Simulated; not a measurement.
# Lattice dynamics of (BaO)1(AgBr)2 [001] superlattice, started as rocksalt type

Wanted: phonon frequencies of (BaO)1(AgBr)2 [001] superlattice, started as rocksalt type and what follows from them.

Calculated with an electronic-structure code; DFT PBEsol, scalar-relativistic, plane waves, PAW.

The structure was built from a prototype and need not be the compound's stable phase.

## (1) Starting point

It takes space group I4/mmm (No. 139, tetragonal). Conventional cell: a = 4.026 Å, b = 4.026 Å, c = 17.080 Å, α = 90.00°, β = 90.00°, γ = 90.00°. Nearest to Ag lie 1 O at 2.85 Å and 5 Br at 2.85 Å. Ba has 2 Br at 2.85 Å and 4 O at 2.85 Å nearest. Nearest to Br lie 1 Ba at 2.85 Å and 5 Ag at 2.85 Å. O has 2 Ag at 2.85 Å and 4 Ba at 2.85 Å nearest. Farther neighbours and most contacts between anions are not listed.

## (2) Rough relaxation

The start is far from rest, so a relaxation with loose tolerances brings it close first.

The input, input.yaml:

```yaml
crystal:
  lattice:
    - [2.84667, 2.84667, 0.0]
    - [-2.84667, 2.84667, 0.0]
    - [2.84667, 0.0, 8.54]
  atoms:
    - { symbol: Ag, position: [0.333333, 0.666667, 0.333333] }
    - { symbol: Ag, position: [0.666667, 0.333333, 0.666667] }
    - { symbol: Ba, position: [0.0, 0.0, 0.0] }
    - { symbol: Br, position: [0.833333, 0.166667, 0.333333] }
    - { symbol: Br, position: [0.166667, 0.833333, 0.666667] }
    - { symbol: O, position: [0.5, 0.5, 0.0] }
kpoints:
  mp_grid: { grid: [6, 6, 6] }
hamiltonian:
  xc: pbesol
scf:
  occupations: { method: gaussian, width: 0.1 }
output:
  forces: true
  stress: true
  eigenvalues: true
relax:
  adjacent_minimum: "off"
  f_tol: 0.05
  max_steps: 80
  cell: { stress_tol: 0.5 }
```

Command:

```
$ dft run input.yaml --threads 4 --pin off --max-ram 14336MiB --backend cpu --events-out ev --progress --plain --runs-dir out
```

Numbers of over 12 decimals in the logs are rounded to 6 here.

Output:

```text
[...]
cell:  # Å, volume = 133.8027 Å³
    - [2.694530, 2.694530, 0.0]
    - [-2.694530, 2.694530, 0.0]
    - [2.694530, 0, 9.214439]
  atoms:
    - { symbol: Ag, position: [0.374649, 0.625351, 0.250703] }
    - { symbol: Ag, position: [0.625351, 0.374649, 0.749297] }
    - { symbol: Ba, position: [0, 0, 0.0] }
    - { symbol: Br, position: [0.826769, 0.173231, 0.346461] }
    - { symbol: Br, position: [0.173231, 0.826769, 0.653539] }
    - { symbol: O, position: [0.5, 0.5, 0.0] }
[key lines of the parts left out:]
SCF converged after 6 iterations
Free energy (F): -26944.680268 eV
Fermi energy:    8.936918 eV
P = ⅓ Tr σ = 0.0919 GPa (0.919 kbar)
```

The job ended after 50 s (4 threads of Arm Neoverse N1, shared host; peak memory 0.57 GiB; 3.2 min of CPU time).

Step by step:

| step | energy less that of the first step (eV) | largest force component (eV/Å) | pressure (GPa) | volume (Å³) |
| --- | --- | --- | --- | --- |
| 1 | 0.0000 | 1.9598 | -0.09 | 138.41 |
| 2 | -0.6367 | 0.6800 | -1.65 | 138.04 |
| 3 | -0.9269 | 0.6558 | 0.59 | 129.54 |
| 4 | -1.0767 | 0.3881 | 1.59 | 125.93 |
| 5 | -1.1651 | 0.2218 | 0.42 | 128.79 |
| 6 | -1.2196 | 0.0502 | -0.20 | 132.59 |
| 7 | -1.2285 | 0.0239 | 0.09 | 133.80 |
| 8* | -1.2297 | 0.0238 | 0.09 | 133.80 |

Relaxation steps marked * repeat the geometry before them on a plane-wave basis chosen anew for their cell, so energy and pressure can jump there.

The run keeps the 16 symmetry operations that it works with, so distortions that break them were not tested.

| conventional cell, symmetrised | before | after | change |
| --- | --- | --- | --- |
| a (Å) | 4.026 | 3.811 | -5.3 % |
| b (Å) | 4.026 | 3.811 | -5.3 % |
| c (Å) | 17.080 | 18.429 | +7.9 % |
| volume (Å³/atom) | 23.07 | 22.30 | -3.3 % |

The atoms that moved most (Å, as changes of fractional coordinates times the final cell):

| atom | dx | dy | dz | length |
| --- | --- | --- | --- | --- |
| Ag1 | 0.000 | 0.000 | -0.761 | 0.761 |
| Ag2 | 0.000 | 0.000 | 0.761 | 0.761 |
| Br5 | 0.000 | 0.000 | -0.121 | 0.121 |
| Br4 | 0.000 | 0.000 | 0.121 | 0.121 |

The relaxed structure:

```cif
data_structure
_symmetry_space_group_name_H-M 'P 1'
_symmetry_Int_Tables_number 1
_cell_length_a 3.8106
_cell_length_b 3.8106
_cell_length_c 9.6003
_cell_angle_alpha 101.447
_cell_angle_beta 78.553
_cell_angle_gamma 90.000
_cell_volume 133.80
loop_
_atom_site_label
_atom_site_type_symbol
_atom_site_fract_x
_atom_site_fract_y
_atom_site_fract_z
_atom_site_occupancy
Ag1 Ag 0.37465 0.62535 0.25070 1
Ag2 Ag 0.62535 0.37465 0.74930 1
Ba3 Ba 0.00000 0.00000 0.00000 1
Br4 Br 0.82677 0.17323 0.34646 1
Br5 Br 0.17323 0.82677 0.65354 1
O6 O 0.50000 0.50000 0.00000 1
```

Numbers from this step:

```yaml
pressure: 0.09191 GPa
gap_on_the_k_mesh: 0.9742 eV
volume_per_atom: 22.30 Å³
direct_gap_on_mesh: 1.330 eV
```

In this step the volume went from 23.07 to 22.30 Å³/atom.

## (3) Bringing the structure to rest

Harmonic phonons are second derivatives at a point where the forces vanish, and they are wanted at zero stress, so atoms and cell are relaxed first.

The input, input.yaml:

```yaml
crystal:
  lattice:
    - [2.6945300483, 2.6945300483, 0.0]
    - [-2.6945300483, 2.6945300483, 0.0]
    - [2.6945300483, 0.0, 9.2144392066]
  atoms:
    - { symbol: Ag, position: [0.3746485638, 0.6253514362, 0.2507028724] }
    - { symbol: Ag, position: [0.6253514362, 0.3746485638, 0.7492971276] }
    - { symbol: Ba, position: [0.0, 0.0, 0.0] }
    - { symbol: Br, position: [0.8267693973, 0.1732306027, 0.3464612055] }
    - { symbol: Br, position: [0.1732306027, 0.8267693973, 0.6535387945] }
    - { symbol: O, position: [0.5, 0.5, 0.0] }
kpoints:
  mp_grid: { grid: [6, 6, 6] }
hamiltonian:
  xc: pbesol
scf:
  occupations: { method: gaussian, width: 0.02 }
output:
  forces: true
  stress: true
  eigenvalues: true
relax:
  adjacent_minimum: "off"
  f_tol: 0.005
  max_steps: 80
  cell: { stress_tol: 0.05 }
```

Output:

```text
[...]
Crystal: 6 atoms, lattice volume = 133.803 Å³
Basis set: ecut = 420 eV, 2635 PW (Γ), exchange–correlation on 54×54×144 points (8 copies of the dense FFT grid, shifted against one another)
Bands: 41, of which v1, the nominal top of the filled ones, is band 34 counted from 1 (33 counted from 0)
Symmetry: 16 space group operations
[...]
k-points: 30 of 216
[...]
cell:  # Å, volume = 134.6812 Å³
    - [2.695292, 2.695292, 0.0]
    - [-2.695292, 2.695292, 0.0]
    - [2.695292, 0, 9.269695]
  atoms:
    - { symbol: Ag, position: [0.375129, 0.624871, 0.249742] }
    - { symbol: Ag, position: [0.624871, 0.375129, 0.750258] }
    - { symbol: Ba, position: [0, 0, 0] }
    - { symbol: Br, position: [0.827895, 0.172105, 0.344210] }
    - { symbol: Br, position: [0.172105, 0.827895, 0.655790] }
    - { symbol: O, position: [0.5, 0.5, 0] }
[key lines of the parts left out:]
SCF converged after 5 iterations
Free energy (F): -26944.680936 eV
Fermi energy:    8.832258 eV
P = ⅓ Tr σ = 0.0036 GPa (0.036 kbar)
```

Elapsed: 28 s, on 4 threads; peak memory 0.56 GiB.

The steps of the relaxation:

| step | energy less that of the first step (eV) | largest force component (eV/Å) | pressure (GPa) | volume (Å³) |
| --- | --- | --- | --- | --- |
| 1 | 0.0000 | 0.0238 | 0.09 | 133.80 |
| 2 | 0.0012 | 0.0552 | 0.01 | 135.10 |
| 3 | -0.0001 | 0.0038 | 0.01 | 134.53 |
| 4 | -0.0001 | 0.0047 | 0.00 | 134.68 |
| 5* | -0.0007 | 0.0047 | 0.00 | 134.68 |

Relaxation steps marked * repeat the geometry before them on a plane-wave basis chosen anew for their cell, so energy and pressure can jump there. Relaxation step 2 was tried and not accepted.

Forces are held to the 16 operations that the run works with; a distortion that breaks them can't arise in this run.

| conventional cell, symmetrised | before | after | change |
| --- | --- | --- | --- |
| a (Å) | 3.811 | 3.812 | +0.0 % |
| b (Å) | 3.811 | 3.812 | +0.0 % |
| c (Å) | 18.429 | 18.539 | +0.6 % |
| volume (Å³/atom) | 22.30 | 22.45 | +0.7 % |

The atoms that moved most (Å, as changes of fractional coordinates times the final cell):

| atom | dx | dy | dz | length |
| --- | --- | --- | --- | --- |
| Br5 | 0.000 | 0.000 | 0.021 | 0.021 |
| Br4 | 0.000 | 0.000 | -0.021 | 0.021 |
| Ag2 | 0.000 | 0.000 | 0.009 | 0.009 |
| Ag1 | 0.000 | 0.000 | -0.009 | 0.009 |

The relaxed structure:

```xyz
6
Lattice="2.6953 2.6953 0.0000 -2.6953 2.6953 0.0000 2.6953 0.0000 9.2697" Properties=species:S:1:pos:R:3 pbc="T T T"
Ag    0.0000    2.6953    2.3150
Ag    2.6953    2.6953    6.9547
Ba    0.0000    0.0000    0.0000
Br    2.6953    2.6953    3.1907
Br    0.0000    2.6953    6.0790
O     0.0000    2.6953    0.0000
```

Numbers from this step:

| Item | Value |
| --- | --- |
| pressure | 0.003645 GPa |
| gap on the k-mesh | 0.9709 eV |
| volume per atom | 22.45 Å³ |
| direct gap on mesh | 1.324 eV |

In this step the volume went from 22.30 to 22.45 Å³/atom.

## (4) Relaxing to small forces for the phonons

Phonons need a cell at rest on their own settings, so the relaxation is repeated with tight tolerances on forces and stress, using the mesh and the filling of the phonon run that follows.

The input, input.yaml:

```yaml
crystal:
  lattice:
    - [2.6952919019, 2.6952919019, 0.0]
    - [-2.6952919019, 2.6952919019, 0.0]
    - [2.6952919019, 0.0, 9.2696954852]
  atoms:
    - { symbol: Ag, position: [0.3751292056, 0.6248707944, 0.2497415888] }
    - { symbol: Ag, position: [0.6248707944, 0.3751292056, 0.7502584112] }
    - { symbol: Ba, position: [0.0, 0.0, 0.0] }
    - { symbol: Br, position: [0.8278949159, 0.1721050841, 0.3442101683] }
    - { symbol: Br, position: [0.1721050841, 0.8278949159, 0.6557898317] }
    - { symbol: O, position: [0.5, 0.5, 0.0] }
kpoints:
  mp_grid: { grid: [8, 8, 8] }
hamiltonian:
  xc: pbesol
scf:
  occupations: { method: fixed }
output:
  forces: true
  stress: true
  eigenvalues: true
relax:
  adjacent_minimum: "off"
  f_tol: 0.001
  max_steps: 60
  cell: { stress_tol: 0.01 }
```

Output:

```text
[...]
Crystal: 6 atoms, lattice volume = 134.681 Å³
Basis set: ecut = 420 eV, 2675 PW (Γ), exchange–correlation on 54×54×144 points (8 copies of the dense FFT grid, shifted against one another)
Bands: 41, of which v1, the nominal top of the filled ones, is band 34 counted from 1 (33 counted from 0)
Symmetry: 16 space group operations
[...]
k-points: 59 of 512
[...]
cell:  # Å, volume = 134.8442 Å³
    - [2.694286, 2.694286, 0.0]
    - [-2.694286, 2.694286, 0.0]
    - [2.694286, 0, 9.287841]
  atoms:
    - { symbol: Ag, position: [0.375405, 0.624595, 0.249191] }
    - { symbol: Ag, position: [0.624595, 0.375405, 0.750809] }
    - { symbol: Ba, position: [0, 0, 0] }
    - { symbol: Br, position: [0.828100, 0.171900, 0.343799] }
    - { symbol: Br, position: [0.171900, 0.828100, 0.656201] }
    - { symbol: O, position: [0.5, 0.5, 0] }
[key lines of the parts left out:]
SCF converged after 6 iterations
Free energy (F): -26944.682617 eV
Fermi energy:    8.328426 eV
P = ⅓ Tr σ = -0.0023 GPa (-0.023 kbar)
```

The job ended after 64 s (4 threads; peak memory 0.63 GiB).

Relaxation path:

| step | energy less that of the first step (eV) | largest force component (eV/Å) | pressure (GPa) | volume (Å³) |
| --- | --- | --- | --- | --- |
| 1 | 0.0000 | 0.0038 | 0.00 | 134.68 |
| 2 | 0.0000 | 0.0053 | 0.01 | 134.71 |
| 3 | 0.0001 | 0.0010 | 0.01 | 134.88 |
| 4* | 0.0000 | 0.0010 | 0.01 | 134.88 |
| 5 | -0.0001 | 0.0002 | 0.00 | 134.84 |
| 6* | 0.0000 | 0.0002 | 0.00 | 134.84 |

Relaxation steps marked * repeat the geometry before them on a plane-wave basis chosen anew for their cell, so energy and pressure can jump there.

Forces are held to the 16 operations that the run works with; a distortion that breaks them can't arise in this run.

| conventional cell, symmetrised | before | after | change |
| --- | --- | --- | --- |
| a (Å) | 3.812 | 3.810 | -0.0 % |
| b (Å) | 3.812 | 3.810 | -0.0 % |
| c (Å) | 18.539 | 18.576 | +0.2 % |
| volume (Å³/atom) | 22.45 | 22.47 | +0.1 % |

The relaxed structure:

```cif
data_structure
_symmetry_space_group_name_H-M 'P 1'
_symmetry_Int_Tables_number 1
_cell_length_a 3.8103
_cell_length_b 3.8103
_cell_length_c 9.6707
_cell_angle_alpha 101.362
_cell_angle_beta 78.638
_cell_angle_gamma 90.000
_cell_volume 134.84
loop_
_atom_site_label
_atom_site_type_symbol
_atom_site_fract_x
_atom_site_fract_y
_atom_site_fract_z
_atom_site_occupancy
Ag1 Ag 0.37540 0.62460 0.24919 1
Ag2 Ag 0.62460 0.37540 0.75081 1
Ba3 Ba 0.00000 0.00000 0.00000 1
Br4 Br 0.82810 0.17190 0.34380 1
Br5 Br 0.17190 0.82810 0.65620 1
O6 O 0.50000 0.50000 0.00000 1
```

Numbers from this step:

- pressure: -0.002303 GPa
- gap on the k-mesh: 0.9739 eV
- volume per atom: 22.47 Å³
- direct gap on mesh: 1.323 eV

The largest force component left is 0.20 meV/Å and the pressure is -0.002 GPa, within the tolerances set. The cell now holds 22.47 Å³/atom.

[end of part 1 of 2]

[Logs are printed without paths, hosts, clocks, repeated set-up lines and the standing remarks that a program may print on its own settings, such as how far it seeks lower states.]

[Hosts, paths, dates, database ids (printed as entryN), source tags and the programs' standing remarks are cut or masked in the printed files.]
